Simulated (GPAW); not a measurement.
## A C4 chain between two Ga chains: converging a transmission

Wanted: a convergence study of zero-bias transport through a C4 chain between two Ga chains, with run times.

Calculated with GPAW 26.7.0; GPAW LCAO, PAW setups; Landauer transmission from Green's functions with principal layers (ASE), zero bias.

## 1. The starting structure

The cell holds 14 atoms: 10 Ga and 4 C. Its edges and angles: a = 9.000 Å, b = 9.000 Å, c = 30.447 Å, α = 90.0°, β = 90.0°, γ = 90.0°. Regions: left lead, 5 atoms (5 Ga); channel, 4 atoms (4 C); right lead, 5 atoms (5 Ga). Vacuum lies along a and b. The structure is stacked along c, and the current runs across the ab planes.

## 2. Base settings

All settings start at ordinary values; they are then varied in turn, with meshes following the cell where its length changes.

The input, run.py:

```python
import json
import numpy as np
from ase import Atoms
from ase.transport.calculators import TransportCalculator
from gpaw import GPAW, FermiDirac
from gpaw.lcao.tools import get_lcao_hamiltonian
from scipy.linalg import eigh

# The junction with lead layers at both ends, along the third cell vector
device = Atoms(
    ['Ga', 'Ga', 'Ga', 'Ga', 'Ga', 'C', 'C', 'C', 'C', 'Ga', 'Ga', 'Ga', 'Ga', 'Ga'],
    positions=[
        [4.50000, 4.50000, 1.27500],
        [4.50000, 4.50000, 3.82500],
        [4.50000, 4.50000, 6.37500],
        [4.50000, 4.50000, 8.92500],
        [4.50000, 4.50000, 11.47500],
        [4.50000, 4.50000, 13.32340],
        [4.50000, 4.50000, 14.55340],
        [4.50000, 4.50000, 15.89340],
        [4.50000, 4.50000, 17.12340],
        [4.50000, 4.50000, 18.97180],
        [4.50000, 4.50000, 21.52180],
        [4.50000, 4.50000, 24.07180],
        [4.50000, 4.50000, 26.62180],
        [4.50000, 4.50000, 29.17180]],
    cell=[[9.0, 0.0, 0.0], [0.0, 9.0, 0.0], [0.0, 0.0, 30.4468]],
    pbc=True)

# One principal layer of the lead: the first 3 atoms of the device
lead = Atoms(
    ['Ga', 'Ga', 'Ga'],
    positions=[
        [4.50000, 4.50000, 1.27500],
        [4.50000, 4.50000, 3.82500],
        [4.50000, 4.50000, 6.37500]],
    cell=[[9.0, 0.0, 0.0], [0.0, 9.0, 0.0], [0.0, 0.0, 7.65]],
    pbc=True)

settings = dict(mode='lcao', basis='dzp', xc='PBE', h=0.2,
                occupations=FermiDirac(0.1), maxiter=250,
                mixer=dict(beta=0.1, nmaxold=8, weight=100.0),
                convergence=dict(density=0.0001))
energies = np.arange(-3, 3 + 1e-9, 0.075)
eta = 0.0001
n1, n2 = 1, 1
# k and -k transmit alike, so half of the mesh across the current serves
mesh = [(i, j) for i in range(n1) for j in range(n2) if (i, j) <= (-i % n1, -j % n2)]
weights = np.array([1 if (i, j) == (-i % n1, -j % n2) else 2 for i, j in mesh]) / (n1 * n2)

# [... helper functions left out ...]
fermi_lead = ground_state(lead, (1, 1, 15), 'lead.txt')
fermi_device = ground_state(device, (1, 1, 3), 'device.txt')
# [... loop over the mesh left out, but for ...]
        # Shift the lead onto the potential of the device's first layer
        shift = ((H[:, 0, 0] - H0[:, 0, 0]) / S0[0, 0]).real.mean()
# [...]
kT = 8.617333e-5 * 300
bias = [0.1, 0.2, 0.5, 1.0, 1.5, 2.0]
# [... integrals and printing left out ...]
```

Launch:

```bash
OMP_NUM_THREADS=1 OPENBLAS_NUM_THREADS=2 python run.py
```

The program printed:

```text
basis functions: device 182, principal layer 39
Fermi level: lead -2.8498 eV, device -2.9326 eV; lead shifted by -0.0637 eV
largest coupling past the next layer 6.03e-05 eV, largest misfit of the first layer 0.064 eV
  E-E_F (eV)   T (one spin)  [channel counts left out]
    -3.000    1.0797e-03
    -2.925    1.0554e-03
    -2.850    1.0324e-03
    -2.775    1.0109e-03
    -2.700    9.9062e-04
    -2.625    9.7174e-04
    -2.550    9.5423e-04
    -2.475    9.3811e-04
    -2.400    9.2339e-04
    -2.325    9.1010e-04
    -2.250    8.9827e-04
    -2.175    8.8796e-04
    -2.100    8.7924e-04
    -2.025    8.7225e-04
    -1.950    8.6720e-04
    -1.875    8.6449e-04
[...]
2.475    1.9876e+00
     2.550    1.9869e+00
     2.625    1.9859e+00
     2.700    1.9841e+00
     2.775    1.9814e+00
     2.850    1.9772e+00
     2.925    1.9713e+00
     3.000    1.9633e+00
conductance at 300 K: 1.6893 G0 a cell; thermopower -0.3581 uV/K
current from the zero-bias T(E) at 0.1 V: 13.062 uA
current from the zero-bias T(E) at 0.2 V: 25.897 uA
current from the zero-bias T(E) at 0.5 V: 57.419 uA
current from the zero-bias T(E) at 1.0 V: 93.576 uA
current from the zero-bias T(E) at 1.5 V: 130.41 uA
current from the zero-bias T(E) at 2.0 V: 168.04 uA
```

Wall time 45 s (2 threads of Arm Neoverse V1, shared host); peak memory 1 GiB.

Numbers from this step:

| Quantity | Value |
| --- | --- |
| conductance | 1.689 G₀ |
| largest coupling past the next principal layer | 6.03e-5 eV |
| largest misfit of the first principal layer | 0.06390 eV |
| shift that aligns the lead | -0.06371 eV |
| basis functions of the junction | 182 |
| basis functions of a principal layer | 39 |
| transmission at the Fermi level (one spin) | 1.696 |

One spin. Table of transmission, zone mean by energy, zero at the Fermi level:

energy (eV), transmission, zone mean and a bar:
```
    -3.00       0.00 
    -2.77       0.00 
    -2.55       0.00 
    -2.40       0.00 
    -2.17       0.00 
    -1.95       0.00 
    -1.73       0.00 
    -1.57       0.00 
    -1.35       0.00 
    -1.12       0.00 
    -0.90       0.00 
    -0.75       0.00 
    -0.53       0.00 
    -0.30       0.02 
    -0.07       1.72 ##########################
     0.00       1.70 #########################
     0.07       1.67 #########################
     0.30       1.78 ###########################
     0.53       1.88 ############################
     0.75       1.92 #############################
     0.90       1.95 #############################
     1.12       1.98 ##############################
     1.35       2.00 ##############################
     1.57       2.00 ##############################
     1.73       2.00 ##############################
     1.95       2.00 ##############################
     2.17       1.99 ##############################
     2.40       1.99 ##############################
     2.55       1.99 ##############################
     2.77       1.98 ##############################
     3.00       1.96 #############################
```

Not self-consistent under bias; the bias window is split evenly. Table of current through one cell, from the zero-bias transmission by bias:

| bias (V) | current through one cell, from the zero-bias transmission (μA) |
| --- | --- |
| 0.100 | 13.1 |
| 0.200 | 25.9 |
| 0.500 | 57.4 |
| 1.000 | 93.6 |
| 1.500 | 130 |
| 2.000 | 168 |

Couplings past the next layer reach 6.0e-5 eV, small enough to drop; the matrix elements of the cell's first layer differ from the bulk lead's by up to 0.064 eV. That layer keeps its own values in the calculation, and only beyond it is the lead taken as perfect. The Fermi levels of lead and junction count from different zeros of potential, one for each periodic cell; with both set to zero, the small remaining shift is what aligns them. By hand: G = 1.689 × 77.48 μS = 131 μS, a resistance of 7.64 kΩ; at 0.1 V a linear junction would pass 13.1 μA, and the integral over the bias window gives 13.1 μA.

## 3. Varying the broadening: eta = 1e-06

The broadening keeps the Green's functions finite; too large a value absorbs electrons where channels are open and leaks them where none are.

run.py: that of step 2 with these lines changed.

```diff
@@ -44,3 +44,3 @@
 energies = np.arange(-3, 3 + 1e-9, 0.075)
-eta = 0.0001
+eta = 1e-06
 n1, n2 = 1, 1
```

The program printed:

```text
basis functions: device 182, principal layer 39
Fermi level: lead -2.8498 eV, device -2.9326 eV; lead shifted by -0.0637 eV
largest coupling past the next layer 6.03e-05 eV, largest misfit of the first layer 0.064 eV
  E-E_F (eV)   T (one spin)  [channel counts left out]
    -3.000    1.0803e-03
    -2.925    1.0560e-03
    -2.850    1.0331e-03
    -2.775    1.0115e-03
    -2.700    9.9120e-04
    -2.625    9.7230e-04
    -2.550    9.5478e-04
    -2.475    9.3864e-04
    -2.400    9.2391e-04
    -2.325    9.1061e-04
    -2.250    8.9877e-04
    -2.175    8.8844e-04
    -2.100    8.7971e-04
    -2.025    8.7271e-04
    -1.950    8.6765e-04
    -1.875    8.6492e-04
[...]
2.475    1.9895e+00
     2.550    1.9888e+00
     2.625    1.9877e+00
     2.700    1.9860e+00
     2.775    1.9832e+00
     2.850    1.9791e+00
     2.925    1.9732e+00
     3.000    1.9651e+00
conductance at 300 K: 1.6939 G0 a cell; thermopower -0.3103 uV/K
current from the zero-bias T(E) at 0.1 V: 13.097 uA
current from the zero-bias T(E) at 0.2 V: 25.968 uA
current from the zero-bias T(E) at 0.5 V: 57.579 uA
current from the zero-bias T(E) at 1.0 V: 93.802 uA
current from the zero-bias T(E) at 1.5 V: 130.69 uA
current from the zero-bias T(E) at 2.0 V: 168.36 uA
```

It took 45 s on 2 threads; peak memory 1 GiB.

Numbers from this step:

```yaml
conductance: 1.694 G₀
transmission_at_the_fermi_level_one_spin: 1.700
```

One spin. The transmission, zone mean by energy, zero at the Fermi level:

| energy (eV) | transmission, zone mean |
| --- | --- |
| -3.00 | 0.00108 |
| -2.85 | 0.00103 |
| -2.70 | 9.9e-4 |
| -2.55 | 9.5e-4 |
| -2.33 | 9.1e-4 |
| -2.17 | 8.9e-4 |
| -2.02 | 8.7e-4 |
| -1.88 | 8.6e-4 |
| -1.73 | 8.7e-4 |
| -1.57 | 5.9e-4 |
| -1.35 | 7.2e-4 |
| -1.20 | 7.6e-4 |
| -1.05 | 7.7e-4 |
| -0.90 | 7.8e-4 |
| -0.75 | 7.8e-4 |
| -0.60 | 7.8e-4 |
| -0.38 | 7.8e-4 |
| -0.23 | 0.526 |
| -0.07 | 1.72 |
| 0.00 | 1.70 |
| 0.07 | 1.67 |
| 0.23 | 1.73 |
| 0.38 | 1.83 |
| 0.60 | 1.90 |
| 0.75 | 1.92 |
| 0.90 | 1.95 |
| 1.05 | 1.97 |
| 1.20 | 1.99 |
| 1.35 | 2.00 |
| 1.57 | 2.00 |
| 1.73 | 2.00 |
| 1.88 | 2.00 |
| 2.02 | 2.00 |
| 2.17 | 1.99 |
| 2.33 | 1.99 |
| 2.55 | 1.99 |
| 2.70 | 1.99 |
| 2.85 | 1.98 |
| 3.00 | 1.97 |

Not self-consistent under bias; the bias window is split evenly. Table of current through one cell, from the zero-bias transmission by bias:

```csv
bias (V),"current through one cell, from the zero-bias transmission (μA)"
0.100,13.1
0.200,26.0
0.500,57.6
1.000,93.8
1.500,131
2.000,168
```

The conductance, 1.69 G₀, lies 0.3 % above that of the base run.

## 4. Broadening: eta = 0.001

run.py: that of step 3 with these lines changed.

```diff
@@ -44,3 +44,3 @@
 energies = np.arange(-3, 3 + 1e-9, 0.075)
-eta = 1e-06
+eta = 0.001
 n1, n2 = 1, 1
```

The program printed:

```text
basis functions: device 182, principal layer 39
Fermi level: lead -2.8498 eV, device -2.9326 eV; lead shifted by -0.0637 eV
largest coupling past the next layer 6.03e-05 eV, largest misfit of the first layer 0.064 eV
  E-E_F (eV)   T (one spin)  [channel counts left out]
    -3.000    1.0738e-03
    -2.925    1.0497e-03
    -2.850    1.0269e-03
    -2.775    1.0055e-03
    -2.700    9.8540e-04
    -2.625    9.6666e-04
    -2.550    9.4929e-04
    -2.475    9.3329e-04
    -2.400    9.1869e-04
    -2.325    9.0551e-04
    -2.250    8.9379e-04
    -2.175    8.8358e-04
    -2.100    8.7496e-04
    -2.025    8.6806e-04
    -1.950    8.6313e-04
    -1.875    8.6058e-04
[...]
2.475    1.9705e+00
     2.550    1.9699e+00
     2.625    1.9689e+00
     2.700    1.9673e+00
     2.775    1.9646e+00
     2.850    1.9606e+00
     2.925    1.9547e+00
     3.000    1.9468e+00
conductance at 300 K: 1.6488 G0 a cell; thermopower -0.7913 uV/K
current from the zero-bias T(E) at 0.1 V: 12.747 uA
current from the zero-bias T(E) at 0.2 V: 25.261 uA
current from the zero-bias T(E) at 0.5 V: 55.985 uA
current from the zero-bias T(E) at 1.0 V: 91.559 uA
current from the zero-bias T(E) at 1.5 V: 127.9 uA
current from the zero-bias T(E) at 2.0 V: 165.09 uA
```

The job ended after 45 s (2 threads; peak memory 1 GiB).

This step gave:

| Item | Value |
| --- | --- |
| conductance | 1.649 G₀ |
| transmission at the Fermi level (one spin) | 1.656 |

One spin. Transmission, zone mean against energy, zero at the Fermi level:

| energy (eV) | transmission, zone mean |
| --- | --- |
| -3.0000 | 0.00107 |
| -2.7750 | 0.00101 |
| -2.4750 | 9.3e-4 |
| -2.2500 | 8.9e-4 |
| -2.0250 | 8.7e-4 |
| -1.7250 | 8.7e-4 |
| -1.5000 | 7.3e-5 |
| -1.2750 | 7.4e-4 |
| -0.9750 | 7.7e-4 |
| -0.7500 | 7.7e-4 |
| -0.5250 | 7.8e-4 |
| -0.2250 | 0.498 |
| 0.0000 | 1.66 |
| 0.2250 | 1.70 |
| 0.5250 | 1.86 |
| 0.7500 | 1.90 |
| 0.9750 | 1.94 |
| 1.2750 | 1.97 |
| 1.5000 | 1.98 |
| 1.7250 | 1.98 |
| 2.0250 | 1.98 |
| 2.2500 | 1.97 |
| 2.4750 | 1.97 |
| 2.7750 | 1.96 |
| 3.0000 | 1.95 |

Not self-consistent under bias; the bias window is split evenly. The current through one cell, from the zero-bias transmission by bias:

```csv
bias (V),"current through one cell, from the zero-bias transmission (μA)"
0.100,12.7
0.200,25.3
0.500,56.0
1.000,91.6
1.500,128
2.000,165
```

The conductance, 1.65 G₀, lies 2.4 % below that of the base run.

## 5. Broadening: eta = 0.01

run.py: that of step 4 with these lines changed.

```diff
@@ -44,3 +44,3 @@
 energies = np.arange(-3, 3 + 1e-9, 0.075)
-eta = 0.001
+eta = 0.01
 n1, n2 = 1, 1
```

The program printed:

```text
basis functions: device 182, principal layer 39
Fermi level: lead -2.8498 eV, device -2.9326 eV; lead shifted by -0.0637 eV
largest coupling past the next layer 6.03e-05 eV, largest misfit of the first layer 0.064 eV
  E-E_F (eV)   T (one spin)  [channel counts left out]
    -3.000    1.0165e-03
    -2.925    9.9417e-04
    -2.850    9.7308e-04
[...]
2.925    1.7962e+00
     3.000    1.7891e+00
conductance at 300 K: 1.294 G0 a cell; thermopower -4.995 uV/K
current from the zero-bias T(E) at 0.1 V: 9.9902 uA
current from the zero-bias T(E) at 0.2 V: 19.729 uA
current from the zero-bias T(E) at 0.5 V: 43.692 uA
current from the zero-bias T(E) at 1.0 V: 73.973 uA
current from the zero-bias T(E) at 1.5 V: 105.8 uA
current from the zero-bias T(E) at 2.0 V: 138.81 uA
```

Run time: 44 s. Hardware: 2 threads; peak memory 1 GiB.

The conductance, 1.29 G₀, lies 23 % below that of the base run.

## 6. Varying the broadening: eta = 0.05

run.py: that of step 5 with these lines changed.

```diff
@@ -44,3 +44,3 @@
 energies = np.arange(-3, 3 + 1e-9, 0.075)
-eta = 0.01
+eta = 0.05
 n1, n2 = 1, 1
```

The program printed:

```text
basis functions: device 182, principal layer 39
Fermi level: lead -2.8498 eV, device -2.9326 eV; lead shifted by -0.0637 eV
largest coupling past the next layer 6.03e-05 eV, largest misfit of the first layer 0.064 eV
  E-E_F (eV)   T (one spin)  [channel counts left out]
    -3.000    7.9653e-04
    -2.925    7.8071e-04
    -2.850    7.6578e-04
[...]
2.925    1.2328e+00
     3.000    1.2286e+00
conductance at 300 K: 0.44737 G0 a cell; thermopower -21.16 uV/K
current from the zero-bias T(E) at 0.1 V: 3.4483 uA
current from the zero-bias T(E) at 0.2 V: 6.7928 uA
current from the zero-bias T(E) at 0.5 V: 15.712 uA
current from the zero-bias T(E) at 1.0 V: 30.802 uA
current from the zero-bias T(E) at 1.5 V: 48.436 uA
current from the zero-bias T(E) at 2.0 V: 67.885 uA
```

Elapsed: 44 s, on 2 threads; peak memory 1 GiB.

One spin. The transmission, zone mean by energy, zero at the Fermi level:

```csv
energy (eV),"transmission, zone mean"
-3.00,8.0e-4
-2.77,7.5e-4
-2.55,7.2e-4
-2.40,7.0e-4
-2.17,6.7e-4
-1.95,6.7e-4
-1.73,7.1e-4
-1.57,0.00135
-1.35,6.0e-4
-1.12,5.9e-4
-0.90,6.0e-4
-0.75,6.0e-4
-0.53,6.0e-4
-0.30,0.00298
-0.07,0.351
0.00,0.457
0.07,0.535
0.30,0.724
0.53,0.867
0.75,0.961
0.90,1.01
1.12,1.08
1.35,1.13
1.57,1.16
1.73,1.18
1.95,1.20
2.17,1.21
2.40,1.23
2.55,1.23
2.77,1.24
3.00,1.23
```

The conductance, 0.447 G₀, lies 74 % below that of the base run.

## 7. Convergence in the broadening

The runs and the base run on one axis.

This step: convergence of the conductance (GPAW 26.7.0).

Table of conductance by log10 of the broadening in eV:

```csv
log10 of the broadening in eV,conductance (G₀)
-6.00,1.69
-4.00,1.69
-3.00,1.65
-2.00,1.29
-1.30,0.447
```

## 8. Width of the vacuum box

The images of the wire across the vacuum must not overlap or polarise each other.

This step: GPAW LCAO, PAW setups; Landauer transmission from Green's functions with principal layers (ASE), zero bias (GPAW 26.7.0).

The cell differs from the one that the last finished run ended in (a 9.000 → 5.000 Å, b 9.000 → 5.000 Å).

run.py: that of step 6 with these lines changed.

```diff
@@ -12,17 +12,17 @@
     positions=[
-        [4.50000, 4.50000, 1.27500],
-        [4.50000, 4.50000, 3.82500],
-        [4.50000, 4.50000, 6.37500],
-        [4.50000, 4.50000, 8.92500],
-        [4.50000, 4.50000, 11.47500],
-        [4.50000, 4.50000, 13.32340],
-        [4.50000, 4.50000, 14.55340],
-        [4.50000, 4.50000, 15.89340],
-        [4.50000, 4.50000, 17.12340],
-        [4.50000, 4.50000, 18.97180],
-        [4.50000, 4.50000, 21.52180],
-        [4.50000, 4.50000, 24.07180],
-        [4.50000, 4.50000, 26.62180],
-        [4.50000, 4.50000, 29.17180]],
-    cell=[[9.0, 0.0, 0.0], [0.0, 9.0, 0.0], [0.0, 0.0, 30.4468]],
+        [2.50000, 2.50000, 1.27500],
+        [2.50000, 2.50000, 3.82500],
+        [2.50000, 2.50000, 6.37500],
+        [2.50000, 2.50000, 8.92500],
+        [2.50000, 2.50000, 11.47500],
+        [2.50000, 2.50000, 13.32340],
+        [2.50000, 2.50000, 14.55340],
+        [2.50000, 2.50000, 15.89340],
+        [2.50000, 2.50000, 17.12340],
+        [2.50000, 2.50000, 18.97180],
+        [2.50000, 2.50000, 21.52180],
+        [2.50000, 2.50000, 24.07180],
+        [2.50000, 2.50000, 26.62180],
+        [2.50000, 2.50000, 29.17180]],
+    cell=[[5.0, 0.0, 0.0], [0.0, 5.0, 0.0], [0.0, 0.0, 30.4468]],
     pbc=True)
@@ -33,6 +33,6 @@
     positions=[
-        [4.50000, 4.50000, 1.27500],
-        [4.50000, 4.50000, 3.82500],
-        [4.50000, 4.50000, 6.37500]],
-    cell=[[9.0, 0.0, 0.0], [0.0, 9.0, 0.0], [0.0, 0.0, 7.65]],
+        [2.50000, 2.50000, 1.27500],
+        [2.50000, 2.50000, 3.82500],
+        [2.50000, 2.50000, 6.37500]],
+    cell=[[5.0, 0.0, 0.0], [0.0, 5.0, 0.0], [0.0, 0.0, 7.65]],
     pbc=True)
@@ -44,3 +44,3 @@
 energies = np.arange(-3, 3 + 1e-9, 0.075)
-eta = 0.05
+eta = 0.0001
 n1, n2 = 1, 1
```

The program printed:

```text
basis functions: device 182, principal layer 39
Fermi level: lead 0.1151 eV, device -0.1061 eV; lead shifted by 0.0288 eV
largest coupling past the next layer 5.86e-05 eV, largest misfit of the first layer 0.028 eV
  E-E_F (eV)   T (one spin)  [channel counts left out]
    -3.000    1.2446e-03
    -2.925    1.2228e-03
    -2.850    1.2019e-03
    -2.775    1.1821e-03
    -2.700    1.1634e-03
    -2.625    1.1460e-03
    -2.550    1.1298e-03
    -2.475    1.1142e-03
    -2.400    1.0960e-03
    -2.325    1.0551e-03
    -2.250    7.9001e-04
    -2.175    1.0692e-04
    -2.100    1.2400e-08
    -2.025    5.2808e-04
    -1.950    6.9521e-04
    -1.875    7.5373e-04
[...]
2.475    1.9953e+00
     2.550    1.9981e+00
     2.625    1.9990e+00
     2.700    1.9979e+00
     2.775    1.9945e+00
     2.850    1.9891e+00
     2.925    1.9819e+00
     3.000    1.9730e+00
conductance at 300 K: 1.5182 G0 a cell; thermopower -10.51 uV/K
current from the zero-bias T(E) at 0.1 V: 11.723 uA
current from the zero-bias T(E) at 0.2 V: 23.152 uA
current from the zero-bias T(E) at 0.5 V: 49.267 uA
current from the zero-bias T(E) at 1.0 V: 84.065 uA
current from the zero-bias T(E) at 1.5 V: 120.82 uA
current from the zero-bias T(E) at 2.0 V: 159.25 uA
```

Elapsed: 64 s, on 2 threads; peak memory 0.56 GiB.

Numbers from this step:

```yaml
conductance: 1.518 G₀
largest_coupling_past_the_next_principal_layer: 5.86e-5 eV
largest_misfit_of_the_first_principal_layer: 0.02790 eV
shift_that_aligns_the_lead: 0.02876 eV
transmission_at_the_fermi_level_one_spin: 1.536
```

One spin. Transmission, zone mean against energy, zero at the Fermi level:

| energy (eV) | transmission, zone mean |
| --- | --- |
| -3.00 | 0.00124 |
| -2.77 | 0.00118 |
| -2.55 | 0.00113 |
| -2.40 | 0.00110 |
| -2.17 | 1.1e-4 |
| -1.95 | 7.0e-4 |
| -1.73 | 7.9e-4 |
| -1.57 | 7.9e-4 |
| -1.35 | 7.9e-4 |
| -1.12 | 7.8e-4 |
| -0.90 | 7.8e-4 |
| -0.75 | 7.8e-4 |
| -0.53 | 7.8e-4 |
| -0.30 | 7.9e-4 |
| -0.07 | 1.36 |
| 0.00 | 1.54 |
| 0.07 | 1.66 |
| 0.30 | 1.77 |
| 0.53 | 1.85 |
| 0.75 | 1.96 |
| 0.90 | 1.99 |
| 1.12 | 1.99 |
| 1.35 | 1.98 |
| 1.57 | 1.97 |
| 1.73 | 1.97 |
| 1.95 | 1.97 |
| 2.17 | 1.98 |
| 2.40 | 1.99 |
| 2.55 | 2.00 |
| 2.77 | 1.99 |
| 3.00 | 1.97 |

Not self-consistent under bias; the bias window is split evenly. Table of current through one cell, from the zero-bias transmission by bias:

```csv
bias (V),"current through one cell, from the zero-bias transmission (μA)"
0.100,11.7
0.200,23.2
0.500,49.3
1.000,84.1
1.500,121
2.000,159
```

The conductance, 1.52 G₀, lies 10 % below that of the base run.

(Continued in part 2 of 4.)

[Logs are printed without paths, hosts, clocks, repeated set-up lines and the standing remarks that a program may print on its own settings, such as how far it seeks lower states.]

[Hosts, paths, dates, database ids (printed as entryN), source tags and the programs' standing remarks are cut or masked in the printed files.]
